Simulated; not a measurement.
## V2CO2 monolayer: phonon inputs changed

Which inputs matter for the phonons of V2CO2 monolayer, and which break the run?

Method: DFT PBEsol, scalar-relativistic, plane waves, PAW; PAW set soft_1.

**1. The structure**

The cell holds 5 atoms: 1 C, 2 V and 2 O. Its edges and angles: a = 2.865 Å, b = 2.865 Å, c = 32.600 Å, α = 90.0°, β = 90.0°, γ = 120.0°. Vacuum lies along c.

**2. Modes at Γ**

The cell comes from relaxations at this level that are not shown. The zone centre comes first: it holds the modes that light can see, as far as symmetry allows. No field response is asked, since the mesh shows no gap.

input.yaml

```yaml
crystal:
  lattice:
    - [2.8646122498, 0.0, 0.0]
    - [-1.4323061249, 2.4808269803, 0.0]
    - [0.0, 0.0, 32.6]
  atoms:
    - { symbol: C, position: [0.0, 0.0, 0.3067484663] }
    - { symbol: V, position: [0.3333333333, 0.6666666667, 0.3428885828] }
    - { symbol: V, position: [0.6666666667, 0.3333333333, 0.2706083498] }
    - { symbol: O, position: [0.6666666667, 0.3333333333, 0.3739314977] }
    - { symbol: O, position: [0.3333333333, 0.6666666667, 0.2395654348] }
  periodic: [true, true, false]
kpoints:
  mp_grid: { grid: [18, 18, 1] }
hamiltonian:
  xc: pbesol
  pseudopotentials: { kind: paw, paw: { folder: soft_1 }, xc_functional: pbe }
scf:
  occupations: { method: methfessel_paxton, width: 0.2 }
output:
  eigenvalues: true
phonons:
  method: dfpt
```

The run is started by

```bash
dft run input.yaml --threads 4 --pin off --max-ram 16384MiB --backend cpu --events-out ev --progress --plain --runs-dir out
```

Numbers of over 12 decimals in the logs are rounded to 6 here.

What it wrote:

```text
Warning: crystal.symmetry: narrowed to the stabiliser of the run's FFT grids — unitary ops 12 → 6. A phonons.method: dfpt run fills in the rows of the dynamical matrix that it does not solve by its symmetry operations, which is exact only for operations that map its FFT grids onto themselves: filled in by any other, the frequencies could depend on the order in which like atoms are typed, or, by more than the grids' own error, on where the crystal sits among the grids' points. Excluded: 6 operations. The run can therefore solve more perturbations, solve them on more k-points, or both, and cost more. [rest of the remark cut]
Engine: dft, aarch64-unknown-linux-gnu
Pseudopotentials: kind: paw
Pseudopotential: C, paw, valence charge 4, recommended cutoff 420 eV (normal), soft_1/C.paw
Pseudopotential: V, paw, valence charge 13, recommended cutoff 420 eV (normal), soft_1/V.paw
Pseudopotential: O, paw, valence charge 6, recommended cutoff 420 eV (normal), soft_1/O.paw
Functional definition: PBEsol
  exchange = pbesol_x
  correlation = pbesol_c
Crystal: 5 atoms, lattice volume = 231.675 Å³
Basis set: ecut = 420 eV, 4513 PW (Γ), exchange–correlation on 40×40×450 points (8 copies of the dense FFT grid, shifted against one another)
Bands: 26, of which v1, the nominal top of the filled ones, is band 21 counted from 1 (20 counted from 0)
Symmetry: 12 space group operations
k-points: 91 of 324 (irreducible under 2 space group operations, time reversal used)
Non-local potential: C, projectors of the file, l = 0: 2, l = 1: 2, l = 2: 1
Non-local potential: V, projectors of the file, l = 0: 3, l = 1: 2, l = 2: 3, l = 3: 1
Non-local potential: O, projectors of the file, l = 0: 2, l = 1: 2, l = 2: 1
PAW form: soft (Blöchl's): semilocal exchange-correlation on the pseudo side does not see the compensation charge
PAW frozen core: C, regenerated for the run's functional, and the local potential with it (the file was generated under x = pbe(κ = 0.804, μ = 0.219515), c = pbe(β = 0.066725))
PAW frozen core: V, regenerated for the run's functional, and the local potential with it (the file was generated under x = pbe(κ = 0.804, μ = 0.219515), c = pbe(β = 0.066725))
PAW frozen core: O, regenerated for the run's functional, and the local potential with it (the file was generated under x = pbe(κ = 0.804, μ = 0.219515), c = pbe(β = 0.066725))
PAW one-centre angular grid: C, 110 points (default); XC on 64 Gauss nodes
PAW one-centre angular grid: V, 590 points (default); XC on 64 Gauss nodes
PAW one-centre angular grid: O, 110 points (default); XC on 64 Gauss nodes
Initial density: superposition of atomic densities (neutral atoms: chi_scale 0, normalization atom)
Initial wavefunctions: pseudopotential atomic-orbital guess
Functional: x = pbesol(κ = 0.804, μ = 0.123457), c = pbesol(β = 0.046)
SCF iter   1: F=—  HF=-7147.582325 eV  |F-HF|=—  |Δ(HF+E_count)|=         —  Δρ=1.04e-1  dr2=2.83e1  ethr=3.10e-3  ⟨swp⟩=9.0  Hψ=16601  notcnv=0
preconditioner: auto → LDOS  [metal: Δε(μ)=0.090 eV  Ē_g=10.253 eV  σ=0.200 eV  W_gap=0.37  n_scr=20 (ndim 8)  ℏωp=12.4 eV  f_vac=0.765  D(μ)=1.18/eV (n_scr^D=8)  β→1.0]
SCF iter   2: F=—  HF=-7158.451448 eV  |F-HF|=—  |Δ(HF+E_count)|=    1.09e1  S|Δr|=    0.00e0  Δρ=2.61e-1  dr2=1.66e2  ethr=3.10e-3  ⟨swp⟩=7.3  Hψ=9201  notcnv=0  defer=34  recentre
SCF iter   3: F=—  HF=-7142.517099 eV  |F-HF|=—  |Δ(HF+E_count)|=    1.59e1  S|Δr|=    0.00e0  Δρ=4.54e-2  dr2=5.43e0  ethr=3.10e-3  ⟨swp⟩=5.9  Hψ=9334  notcnv=0  defer=7
SCF iter   4: F=—  HF=-7141.657643 eV  |F-HF|=—  |Δ(HF+E_count)|=   8.59e-1  S|Δr|=    0.00e0  Δρ=1.66e-2  dr2=8.63e-1  ethr=3.10e-3  ⟨swp⟩=3.3  Hψ=5518  notcnv=0
SCF iter   5: F=—  HF=-7141.528728 eV  |F-HF|=—  |Δ(HF+E_count)|=   1.29e-1  S|Δr|=    0.00e0  Δρ=5.38e-3  dr2=6.59e-2  ethr=2.05e-3  ⟨swp⟩=2.6  Hψ=4489  notcnv=0
SCF iter   6: F=—  HF=-7141.516722 eV  |F-HF|=—  |Δ(HF+E_count)|=   1.20e-2  S|Δr|=    0.00e0  Δρ=8.78e-4  dr2=8.99e-4  ethr=1.57e-4  ⟨swp⟩=3.7  Hψ=6109  notcnv=0
SCF iter   7: F=—  HF=-7141.516633 eV  |F-HF|=—  |Δ(HF+E_count)|=   8.97e-5  S|Δr|=    0.00e0  Δρ=5.82e-4  dr2=1.07e-3  ethr=2.14e-6  ⟨swp⟩=3.8  Hψ=5728  notcnv=0
SCF iter   8: F=—  HF=-7141.516523 eV  |F-HF|=—  |Δ(HF+E_count)|=   1.09e-4  S|Δr|=    0.00e0  Δρ=1.14e-4  dr2=3.06e-5  ethr=2.14e-6  ⟨swp⟩=2.9  Hψ=4147  notcnv=0
SCF iter   9: F=—  HF=-7141.516524 eV  |F-HF|=—  |Δ(HF+E_count)|=   5.69e-7  S|Δr|=    0.00e0  Δρ=1.78e-5  dr2=4.05e-7  ethr=7.29e-8  ⟨swp⟩=3.4  Hψ=5502  notcnv=0
SCF iter  10: F=—  HF=-7141.516524 eV  |F-HF|=—  |Δ(HF+E_count)|=   7.62e-8  S|Δr|=    0.00e0  Δρ=3.17e-6  dr2=9.21e-9  ethr=9.63e-10  ⟨swp⟩=4.3  Hψ=6546  notcnv=0
SCF iter  11: F=—  HF=-7141.516524 eV  |F-HF|=—  |Δ(HF+E_count)|=   1.59e-7  S|Δr|=    0.00e0  Δρ=6.26e-7  dr2=5.32e-10  ethr=2.19e-11  ⟨swp⟩=4.2  Hψ=6616  notcnv=0
SCF iter  12: F=-7141.516524 eV  HF=-7141.516524 eV  |F-HF|=8.82e-11  |Δ(HF+E_count)|=   1.15e-8  S|Δr|=    0.00e0  Δρ=1.06e-7  dr2=8.21e-12  ethr=1.00e-12  ⟨swp⟩=14.6  Hψ=24531  notcnv=0
SCF 1 converged in 12 iterations: F = -7141.516524 eV  dr2 = 8.21e-12
  greatest PAW one-centre occupation: 1.000 electrons in one spin orbital (limit 2), on the V atom at site 2 (counted from 0), in its partial waves of l = 0
DFPT response loops at Γ: preconditioner auto → none (partly filled bands, converged f_vac=0.780); β = 0.50; Broyden in place of MSR1
SCF converged after 12 iterations
Stability not checked: this state was not tested for a lower state beside it, because cold or Methfessel-Paxton smearing, or corrected tetrahedra, fill the levels in a way that the test cannot read (fill_not_monotonic; see scf.lower_state_search)
Free energy (F): -7141.516524 eV
Harris-Foulkes:  -7141.516524 eV  (|F-HF|=8.82e-11)
Internal energy: -7141.519351 eV  (E = F + TS)
E sigma→0 (E₀):  -7141.517231 eV
Entropy (-TS):   0.002827 eV (0.565 meV/atom)
Fermi energy:    -6.589471 eV
--- Per-component energies (eV) ---
  E_band       = -1187.475066
  E_kinetic    = 1015.101940
  E_local      = -145582.931587  (includes V_loc(G=0)·N_el)
  E_nonlocal   = 288.564631
  E_hartree    = 72068.094157
  E_xc         = -418.767631
  E_vxc        = -532.349292  (∫ρ·V_xc dr)
  E_paw        = -2603.837405  (= ΣΔE_a)
  E_vpaw       = -512.052456  (= ΣTr[D̂ρ^β])
  E_aug_tail   = 0.003599  (compensation charges beyond the density's cutoff)
  E_ewald      = 68091.861910
  E_core_change = 0.391035  (= ΣΔE_core)
  E_smearing   = 0.002827  (= −TS)
  E_closure    = -0.000000  (closes the sum)
  Σ components = -7141.516524   (vs F -7141.516524, Δ=0.00e0)
--- Band table (eV; the first three rows and the last of 91) ---
  k-point 0: bands = [... 17 lower, -8.1718, -7.4425, -7.4425, -7.3458, -7.3458, -6.2460, -6.2224, -6.2224, ... 1 higher]
  k-point 1: bands = [... 17 lower, -8.1045, -8.0269, -7.9146, -7.0408, -6.9042, -6.2822, -6.1868, -6.0529, ... 1 higher]
  k-point 2: bands = [... 17 lower, -8.8281, -8.3950, -8.0085, -7.0475, -6.5957, -6.1251, -5.9889, -5.8084, ... 1 higher]
  k-point 90: bands = [... 17 lower, -10.4473, -10.1671, -9.7533, -6.7264, -5.9612, -5.7998, -5.3074, -4.9395, ... 1 higher]
--- Phonons (Γ-DFPT): 10 representative perturbations + reference, on 91 of 324 k-points (Σ response iterations 55) ---
  ASR residual: 1.480e-4 → 0.000e0 eV/Å²; symmetrization residual: 8.519e-6 eV/Å²
  The last average, over the group as it would stand without the narrowing to the FFT grids, took up to 1.601e-6 eV/Å² of the zone centre's force constants
  ASR residual per site (eV/Å²): 4.57e-5 1.48e-4 1.46e-4 1.95e-5 2.08e-5
  Γ frequencies (cm⁻¹): 0.00 0.00 0.00 105.52 105.52 299.89 324.61 324.61 368.25 368.25 596.89 599.96 655.10 655.10 760.48
  non-analytic LO–TO correction: not included (Born effective charges unavailable; polar crystals: no LO–TO splitting at Γ)
```

Run time: 4 min. Hardware: 4 threads of Arm Neoverse V1, shared host; peak memory 2.1 GiB.

The column dr2 measures how far the density is from self-consistency, as an energy; F and HF (Harris–Foulkes) agree once it is small.

This run has no spin polarisation, although V can carry a moment.

This step gave:

| Property | Result |
| --- | --- |
| gap on the k-mesh | 0 eV |
| sum-rule residual before enforcement | 1.48e-4 eV/Å² |
| point group | -3m |
| area per atom | 1.421 Å² |
| highest optical mode at the zone centre (no LO-TO term) | 760.5 cm⁻¹ |
| lowest optical zone-centre mode | 105.5 cm⁻¹ |

Patterns of degenerate modes are one choice out of their space. The modes at Γ (shares of kinetic energy by element, %):

| mode | frequency (cm⁻¹) | symmetry | C % | V % | O % |
| --- | --- | --- | --- | --- | --- |
| 1 | 0.0 | acoustic | 8 | 70 | 22 |
| 2 | 0.0 | acoustic | 8 | 70 | 22 |
| 3 | 0.0 | acoustic | 8 | 70 | 22 |
| 4 | 105.5 | Eg | 0 | 100 | 0 |
| 5 | 105.5 | Eg | 0 | 100 | 0 |
| 6 | 299.9 | A1g | 0 | 75 | 25 |
| 7 | 324.6 | Eg | 0 | 0 | 100 |
| 8 | 324.6 | Eg | 0 | 0 | 100 |
| 9 | 368.2 | Eu | 0 | 25 | 75 |
| 10 | 368.2 | Eu | 0 | 25 | 75 |
| 11 | 596.9 | A1g | 0 | 25 | 75 |
| 12 | 600.0 | A2u | 0 | 24 | 76 |
| 13 | 655.1 | Eu | 92 | 5 | 3 |
| 14 | 655.1 | Eu | 92 | 5 | 3 |
| 15 | 760.5 | A2u | 92 | 7 | 2 |

Displacements in mode 5 (105.5 cm⁻¹), the largest set to 1:
```
C1   0.00  0.00  0.00
V2  -1.00 -0.10  0.00
V3   1.00  0.10  0.00
O4  -0.04  0.00  0.00
O5   0.04  0.00  0.00
```

Displacements in mode 13 (655.1 cm⁻¹), the largest set to 1:
```
C1   0.00  1.00  0.00
V2   0.00 -0.08  0.00
V3   0.00 -0.08  0.00
O4   0.00 -0.11  0.00
O5   0.00 -0.11  0.00
```

Before it was imposed, the acoustic sum rule was missed by 1.5e-4 eV/Å². Small misses are needed for a sound result but don't prove that mesh and cutoff are converged. The lowest optical mode is real, 106 cm⁻¹.

**3. Phonons on a q mesh**

Stability and thermal properties need the whole zone. Linear response on a 4×4×1 q mesh gives force constants as far as a supercell of that size would.

input.yaml: that of step 2 with these lines changed.

```diff
@@ -13,3 +13,3 @@
 kpoints:
-  mp_grid: { grid: [18, 18, 1] }
+  mp_grid: { grid: [20, 20, 1] }
 hamiltonian:
@@ -23 +23,10 @@
   method: dfpt
+  qmesh: [4, 4, 1]
+  temperatures: { t_max: 1000, t_step: 50 }
+  qpath:
+    path:
+      - [0.0, 0.0, 0.0]
+      - [0.5, 0.0, 0.0]
+      - [0.33333333, 0.33333333, 0.0]
+      - [0.0, 0.0, 0.0]
+    npoints: 10
```

What it wrote:

```text
[...]
Crystal: 5 atoms, lattice volume = 231.675 Å³
Basis set: ecut = 420 eV, 4513 PW (Γ), exchange–correlation on 40×40×450 points (8 copies of the dense FFT grid, shifted against one another)
Bands: 26, of which v1, the nominal top of the filled ones, is band 21 counted from 1 (20 counted from 0)
Symmetry: 12 space group operations
k-points: 44 of 400 (irreducible under 6 space group operations, time reversal used)
[...]
SCF iter   1: F=—  HF=-7147.582614 eV  |F-HF|=—  |Δ(HF+E_count)|=         —  Δρ=1.04e-1  dr2=2.83e1  ethr=3.10e-3  ⟨swp⟩=8.8  Hψ=7955  notcnv=0
[...]
SCF iter  13: F=-7141.516459 eV  HF=-7141.516459 eV  |F-HF|=1.31e-10  |Δ(HF+E_count)|=   2.57e-9  S|Δr|=    0.00e0  Δρ=1.68e-8  dr2=5.75e-13  ethr=1.00e-12  ⟨swp⟩=17.0  Hψ=10605  notcnv=0
SCF 1 converged in 13 iterations: F = -7141.516459 eV  dr2 = 5.75e-13
[...]
phonons: the bands overlap, so this run is a metal and interpolates without the dipole-dipole term. If the crystal is really an insulator or semiconductor, its LO-TO splitting is missing
NSCF: frozen V_eff on 44 k-points
[...]
DFPT response loops at q = (0, 0, 0) (fractional): preconditioner auto → none (partly filled bands, converged f_vac=0.780); β = 0.50; Broyden in place of MSR1
[...]
SCF converged after 13 iterations
[...]
Free energy (F): -7141.516459 eV
[...]
Internal energy: -7141.519272 eV  (E = F + TS)
E sigma→0 (E₀):  -7141.517163 eV
Entropy (-TS):   0.002812 eV (0.562 meV/atom)
Fermi energy:    -6.589709 eV
[...]
--- Band table (eV; the first three rows and the last of 44) ---
  k-point 0: bands = [... 17 lower, -8.1718, -7.4425, -7.4425, -7.3458, -7.3458, -6.2460, -6.2224, -6.2224, ... 1 higher]
  k-point 1: bands = [... 17 lower, -8.1119, -7.9598, -7.8639, -7.0573, -6.9480, -6.2883, -6.1949, -6.0739, ... 1 higher]
  k-point 2: bands = [... 17 lower, -8.6617, -8.3039, -8.0133, -7.0308, -6.6359, -6.1629, -6.0477, -5.8621, ... 1 higher]
  k-point 43: bands = [... 17 lower, -10.8016, -10.2534, -10.0629, -6.3871, -6.0767, -6.0406, -4.9797, -4.9544, ... 1 higher]
--- Phonons (Γ-DFPT): 10 representative perturbations + reference (Σ response iterations 47) ---
  ASR residual: 1.836e-5 → 0.000e0 eV/Å²; symmetrization residual: 2.387e-6 eV/Å²
[...]
ASR residual per site (eV/Å²): 3.74e-6 1.84e-5 1.73e-5 1.48e-5 5.55e-6
[...]
--- Phonons (arbitrary-q DFPT): 4 irreducible q on the 4×4×1 mesh ---
  q = [0.0000, 0.0000, 0.0000] (star 1, of the zone-centre solve; hermiticity 1.82e-7, symmetrization 2.66e-13, taken by the last average 1.88e-7): -0.00 0.00 0.00 105.37 105.37 299.78 324.12 324.12 367.87 367.87 596.75 599.96 654.84 654.84 760.47
  q = [0.0000, 0.2500, 0.0000] (star 6, 15 solved perturbations on 210 of 400 k-point pairs; hermiticity 3.09e-7, symmetrization 5.64e-9, taken by the last average 2.49e-7): 92.55 113.14 176.14 207.56 250.62 266.15 356.34 364.22 372.66 431.53 554.07 564.76 642.31 693.77 755.71
[...]
q = [0.2500, 0.2500, 0.0000] (star 6, 10 solved perturbations in 3050 linear systems a pass and spin channel, the states on 400 of 400 k-point pairs; hermiticity 2.23e-7, symmetrization 5.19e-11, taken by the last average 2.29e-7): 120.30 150.81 177.75 212.44 241.97 275.66 391.20 403.61 433.02 439.13 526.36 527.02 644.03 723.48 738.02
  sum rule: each row above includes the acoustic sum rule's correction from the zone centre's row sums; it moved no ω² by more than (0.50 cm⁻¹)²
  mesh force constants: q→R imaginary residual 2.44e-18; ASR residual 1.836e-5 → 0.000e0 eV/Å²; symmetrization residual 1.066e-14 eV/Å²
  interpolated dispersion: 31 rows × 15 modes
  density of states and harmonic sums: on the 28×28×1 q-mesh, interpolated from the force constants of a 4×4×1 supercell (no non-analytic term)
  largest difference from the sums on the solved wave vectors: F 3.31e-2 eV, S 4.56e-5 and C_V 1.25e-5 eV/K
  zero-point energy: 0.366260 eV/cell   skipped modes (ω ≤ 0): 7, of them read as no rigid motion or as one in doubt: 4 (3.827e-2 modes/cell left out, lowest -20.17 cm⁻¹)   left out of the sums: 2.81e-3 of the cell's modes: C_V's classical limit lies that fraction below 3 k_B per atom; for a crystal, a wire or a layer, F and S can be off by more, and a phonons.interpolated_qmesh denser along its periods is the remedy for the sampling
```

Elapsed: 31 min, on 4 threads; peak memory 5 GiB; 2 h of CPU time.

This step gave:

* sum-rule residual before enforcement: 1.84e-5 eV/Å²
* lowest frequency on the path: -19.79 cm⁻¹
* highest frequency on the path or at a solved wavevector: 765.3 cm⁻¹
* lowest optical zone-centre mode: 105.4 cm⁻¹
* lowest mode on the q mesh (acoustic modes at Γ apart): 71.32 cm⁻¹

Frequencies (cm⁻¹) solved at each irreducible wavevector; negative means imaginary. Frequencies by wavevector, by row:

| q in reciprocal lattice units | star | mode 1 | mode 2 | mode 3 | mode 4 | mode 13 | mode 14 | mode 15 |
| --- | --- | --- | --- | --- | --- | --- | --- | --- |
| 0 0 0 | 1 | 0 | 0 | 0 | 105.4 | 654.8 | 654.8 | 760.5 |
| 0 0.25 0 | 6 | 92.5 | 113.1 | 176.1 | 207.6 | 642.3 | 693.8 | 755.7 |
| 0 -0.5 0 | 3 | 71.3 | 135 | 193.5 | 224.6 | 644.6 | 720.6 | 765.3 |
| 0.25 0.25 0 | 6 | 120.3 | 150.8 | 177.8 | 212.4 | 644 | 723.5 | 738 |

Symmetry leaves 4 wavevectors to solve. The lowest mode among them, the acoustic zeros apart, lies at q = (0, -0.5, 0) and is real, 71.3 cm⁻¹. Between them the interpolated path dips to 20i cm⁻¹.

**4. Test: a path without a q mesh**

The change under test: a path without a q mesh. Against the base run the input also has a 18×18×1 k mesh and a cap on SCF iterations.

This step: DFT PBEsol, scalar-relativistic, plane waves, PAW.

input.yaml, the sections that differ from step 3:

```yaml
kpoints:
  mp_grid: { grid: [18, 18, 1] }
scf:
  occupations: { method: methfessel_paxton, width: 0.2 }
  max_iter: 100
phonons:
  method: dfpt
  qpath: { path: [[0, 0, 0], [0.5, 0, 0]], npoints: 10 }
# crystal, hamiltonian, output: as in step 3
```

What it wrote:

```text
Error: invalid value for `phonons.qpath`: set with method: dfpt but no qmesh — the dispersion is interpolated from the force constants that qmesh's solves give; without qmesh the run has at most the zone centre's force constants, and it interpolates nothing from them; set qmesh ([4, 4, 4], say), the mesh of wave vectors that is solved, alongside qpath
```

Wall time 0.03 s (4 threads); peak memory 0.033 GiB.

The input was rejected at the start.

The program's message: “Error: invalid value for `phonons.qpath`: set with method: dfpt but no qmesh — the dispersion is interpolated from the force constants that qmesh's solves give; without qmesh the run has at most the z …”

The fault put into the input: a path without a q mesh.

[end of part 1 of 2]

[Logs are printed without paths, hosts, clocks, repeated set-up lines and the standing remarks that a program may print on its own settings, such as how far it seeks lower states.]

[Hosts, paths, dates, database ids (printed as entryN), source tags and the programs' standing remarks are cut or masked in the printed files.]
